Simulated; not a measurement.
# Metal on semiconductor: SiC/GaN/HfN, part 3 of 3

Aim: where the metal's Fermi level sits in the semiconductor's gap in SiC/GaN/HfN, and what the stack passes. The semiconductor is SiC zinc blende(111), undoped, with its far face capped by hydrogen, and the metal is HfN rock salt(111), with GaN zinc blende(111) between them (whole bilayers). After relaxation the nearest pair at the metal is N–Ga at 1.88 Å, along the normal. The common net has a side of 3.097 Å, which strains the semiconductor by +0.0 %, the layer between by -3.7 % and the metal by -3.3 %, against typed lattice constants near PBE's. The first steps treat the bulk crystals alone.

PBE DFT, plane waves, PAW files (the session's first sound run).

So far, transmission at the Fermi level (a spin, zone mean): step 5 (the contact's transmission, atomic planes in the barrier 4 …) 4.2e-5; step 6 (34 atoms, atomic planes in the barrier 6, gap between the …) 6.6e-6. Also channels of the lower lead: step 5 0.0278.

## Step 8: The first cell with another functional (continued)

Projected DOS an atom over height of the atomic layer and energy from the Fermi level. Layers: H C Si C Si C Si C Si C Si C Si C Si N Ga N Ga N Hf N Hf N Hf N Hf N Hf N Hf N; projections on atoms miss part of the total, and the computed bands can run out at the top of the range; a column is the mean of 2 neighbouring layers, the last of those left over.

Values in states/eV, 22 rows by 16 columns, each cell a mean:
```
0.16 0.32 0.25 0.22 0.22 0.21 0.21 0.26 0.34 0.31 0.65 0.85 0.84 0.89 0.95 0.57
0.17 0.30 0.25 0.30 0.32 0.33 0.31 0.28 0.27 0.28 0.66 0.87 0.92 0.80 0.85 0.62
0.20 0.34 0.31 0.27 0.26 0.28 0.32 0.28 0.29 0.25 0.55 0.64 0.60 0.66 0.60 0.59
0.18 0.28 0.33 0.39 0.37 0.32 0.34 0.35 0.42 0.24 0.65 0.70 0.75 0.71 0.65 0.58
0.14 0.16 0.16 0.14 0.18 0.22 0.29 0.34 0.39 0.20 0.58 0.56 0.61 0.57 0.45 0.43
0.08 0.12 0.15 0.16 0.14 0.14 0.15 0.22 0.26 0.13 0.39 0.34 0.37 0.38 0.32 0.23
0.03 0.09 0.12 0.10 0.13 0.17 0.17 0.25 0.20 0.11 0.36 0.39 0.41 0.44 0.40 0.23
0.01 0.05 0.08 0.07 0.07 0.06 0.06 0.11 0.09 0.08 0.31 0.32 0.36 0.40 0.38 0.19
0.01 0.03 0.05 0.07 0.06 0.08 0.10 0.10 0.05 0.05 0.24 0.31 0.35 0.36 0.34 0.18
0.00 0.00 0.01 0.02 0.03 0.04 0.05 0.04 0.02 0.04 0.17 0.30 0.31 0.26 0.29 0.26
0.00 0.00 0.00 0.00 0.01 0.01 0.01 0.01 0.01 0.04 0.16 0.29 0.29 0.27 0.35 1.66
0.00 0.00 0.00 0.00 0.00 0.00 0.00 0.00 0.01 0.04 0.10 0.23 0.18 0.22 0.16 0.97
0.04 0.02 0.01 0.01 0.00 0.00 0.00 0.00 0.00 0.04 0.07 0.19 0.19 0.19 0.17 0.85
0.19 0.16 0.16 0.15 0.11 0.05 0.01 0.00 0.01 0.04 0.05 0.11 0.13 0.12 0.13 0.58
0.25 0.32 0.36 0.37 0.31 0.21 0.09 0.04 0.27 0.75 0.31 0.11 0.09 0.08 0.13 1.07
0.35 0.55 0.57 0.53 0.50 0.42 0.27 0.13 0.30 0.75 0.24 0.08 0.06 0.07 0.08 0.15
0.33 0.57 0.51 0.47 0.54 0.55 0.45 0.26 0.39 0.37 0.17 0.10 0.08 0.08 0.06 0.03
0.33 0.64 0.47 0.56 0.51 0.56 0.58 0.51 0.69 0.64 0.33 0.27 0.26 0.28 0.28 0.08
0.32 0.59 0.54 0.56 0.57 0.52 0.57 0.57 0.76 0.91 0.45 0.49 0.43 0.44 0.69 0.19
0.32 0.45 0.51 0.46 0.49 0.52 0.54 0.52 0.45 0.32 0.55 0.65 0.73 0.75 1.23 0.27
0.35 0.35 0.41 0.38 0.40 0.46 0.49 0.61 0.54 0.35 1.37 1.31 1.32 1.36 1.17 0.20
0.43 0.33 0.34 0.37 0.39 0.39 0.44 0.51 0.43 0.29 0.99 1.19 1.17 1.08 0.98 0.18
```
Columns: height of the atomic layer (Å) from 7.55 to 46.3 (not evenly spaced); rows upwards: energy from the Fermi level (eV) from -6 to 5.

The semiconductor's channels close between -1.45 and -0.15 eV. In the worse lead the potential repeats within 130 meV, which the program flags as too much for a lead, so a field runs through the lead, as a polar stacking gives, or the lead is short. At one or more of this run's solves the program warned of density in the dipole ramp over its bound, where dipole, forces and levels can be off.

## Step 9: A repeat with changed settings

This step: PBE DFT, plane waves, PAW files; ballistic transmission by layer matching between semi-infinite leads; changed: output.transmission.kmesh = [4, 4].

It is meant to test whether the mesh across the current is converged. Where the input is shown as a difference, that is against the step before, not the twin.

The input, input.yaml:

```yaml
crystal:
  lattice:
    - [3.097, 0.0, 0.0]
    - [-1.5485, 2.6820806755, 0.0]
    - [0.0, 0.0, 54.0119493948]
  atoms:
    - { symbol: C, position: [0.66666667, 0.33333333, 0.1499668146] }
    - { symbol: Si, position: [0.0, 0.0, 0.1616699533] }
    - { symbol: C, position: [0.0, 0.0, 0.1967837219] }
    - { symbol: Si, position: [0.33333333, 0.66666667, 0.2084868606] }
    - { symbol: C, position: [0.33333333, 0.66666667, 0.2436006293] }
    - { symbol: Si, position: [0.66666667, 0.33333333, 0.255303768] }
    - { symbol: C, position: [0.66666667, 0.33333333, 0.2904175366] }
    - { symbol: Si, position: [0.0, 0.0, 0.3021206753] }
    - { symbol: C, position: [0.0, 0.0, 0.337234444] }
    - { symbol: Si, position: [0.33333333, 0.66666667, 0.3489375827] }
    - { symbol: C, position: [0.33333333, 0.66666667, 0.3840513514] }
    - { symbol: Si, position: [0.66666667, 0.33333333, 0.39575449] }
    - { symbol: C, position: [0.66666667, 0.33333333, 0.431079648] }
    - { symbol: Si, position: [0.0, 0.0, 0.4421700884] }
    - { symbol: "N", position: [0.0, 0.0, 0.4752188447] }
    - { symbol: Ga, position: [0.33333333, 0.66666667, 0.4897028473] }
    - { symbol: "N", position: [0.33333333, 0.66666667, 0.5248539774] }
    - { symbol: Ga, position: [0.66666667, 0.33333333, 0.5391471415] }
    - { symbol: "N", position: [0.66666667, 0.33333333, 0.5739740581] }
    - { symbol: Hf, position: [0.0, 0.0, 0.5955297845] }
    - { symbol: "N", position: [0.33333333, 0.66666667, 0.6190512857] }
    - { symbol: Hf, position: [0.66666667, 0.33333333, 0.644186062] }
    - { symbol: "N", position: [0.0, 0.0, 0.6693208384] }
    - { symbol: Hf, position: [0.33333333, 0.66666667, 0.6944556147] }
    - { symbol: "N", position: [0.66666667, 0.33333333, 0.7195903911] }
    - { symbol: Hf, position: [0.0, 0.0, 0.7447251674] }
    - { symbol: "N", position: [0.33333333, 0.66666667, 0.7698599438] }
    - { symbol: Hf, position: [0.66666667, 0.33333333, 0.7949947201] }
    - { symbol: "N", position: [0.0, 0.0, 0.8201294964] }
    - { symbol: Hf, position: [0.33333333, 0.66666667, 0.8452642728] }
    - { symbol: "N", position: [0.66666667, 0.33333333, 0.8703990491] }
    - { symbol: H, position: [0.66666667, 0.33333333, 0.1296009509] }
kpoints:
  mp_grid: { grid: [12, 12, 1] }
scf:
  occupations: { method: fermi_dirac, width: 0.1 }
  max_iter: 150
hamiltonian:
  xc: pbe
efield:
  axis: 3
  dipole_correction: true
output:
  transmission:
    kmesh: [4, 4]
    e_range: [-2.5, 2.5]
    de: 0.05
    leads: [[5, 7], [24, 26]]
  dos: { projected: true, e_range: [-6, 5], de: 0.05 }
  write_potential: true
  write_density: true
  volumetric_format: npy
```

Run with:

```
$ dft run input.yaml --threads 4 --pin off --max-ram 16384MiB --backend cpu --events-out ev --progress --plain --runs-dir out
```

Elapsed: 2 min, on 4 threads of Arm Neoverse V2, shared host; peak memory 2.9 GiB.

Residual by cycle:

cycle, log10 residual and a bar from the least value:
```
        1        1.6 ############################
        2        2.3 ##############################
        4        1.0 ##########################
        5        0.0 #######################
        6        0.4 ########################
        8       -0.7 #####################
        9       -1.2 ###################
       11       -2.0 ################
       12       -4.0 ##########
       13       -5.0 #######
       15       -6.0 ####
       16       -7.2
```

The run finished with changed settings (output.transmission.kmesh = [4, 4]); it serves as a test.

The mean transmission between -2.50 and +2.50 eV is 0.0511 against 0.0224 in the twin: a factor of 2.3, at 0.66 times the CPU time.

Side by side:

```
                                           quantity  this run  sound run  difference
transmission at the Fermi level (a spin, zone mean)  2.486e-4   4.171e-5      2.1e-4
                         channels of the lower lead    0.1875   0.027778       0.160
                         channels of the upper lead       1.5     1.1852       0.315
```

One result that differs is the channels of the lower lead, 0.188 against 0.0278.

## Step 10: Results

| Property | Result |
| --- | --- |
| valence edge of the semiconductor lead against the Fermi level, 4 planes | -1.55 eV |
| conduction edge of the semiconductor lead against the Fermi level, 4 planes | -0.15 eV |
| valence edge of the semiconductor lead against the Fermi level, 6 planes | -1.55 eV |
| conduction edge of the semiconductor lead against the Fermi level, 6 planes | -0.15 eV |
| valence edge of the semiconductor lead against the Fermi level, PBEsol | -1.45 eV |
| conduction edge of the semiconductor lead against the Fermi level, PBEsol | -0.15 eV |

What this shows: The metal's Fermi level lies inside the conduction band of the semiconductor (edges at -1.55 and -0.15 eV), so no Schottky barrier is left for electrons in the semiconductor, and the layer between limits the current. The edges are read from the typed mesh and energy grid, to 0.05 eV at best; the semiconductor's potential still steps by 130 meV a period, so they depend on where the lead is cut. Adding 2 atomic planes to the layer under the metal moves the conduction edge by +0.00 eV, about one grid step or less. PBEsol moves the edges to -1.45 and -0.15 eV, 1.30 eV apart on the grid against 1.40 eV. The semiconductor is undoped and only a few nanometres thick, with its far face capped by hydrogen. A semilocal functional narrows gaps, and the two barriers add up to the gap, so their sum is too small. No spin-orbit coupling, phonons, disorder or image charges enter; the interfaces are ordered, one cell wide and lattice-matched by strain. Semilocal gaps are too small, which can bring a band edge of the barrier nearer to the Fermi level than it is.

[Logs are printed without paths, hosts, clocks, repeated set-up lines and the standing remarks that a program may print on its own settings, such as how far it seeks lower states.]

[Hosts, paths, dates, database ids (printed as entryN), source tags and the programs' standing remarks are cut or masked in the printed files.]
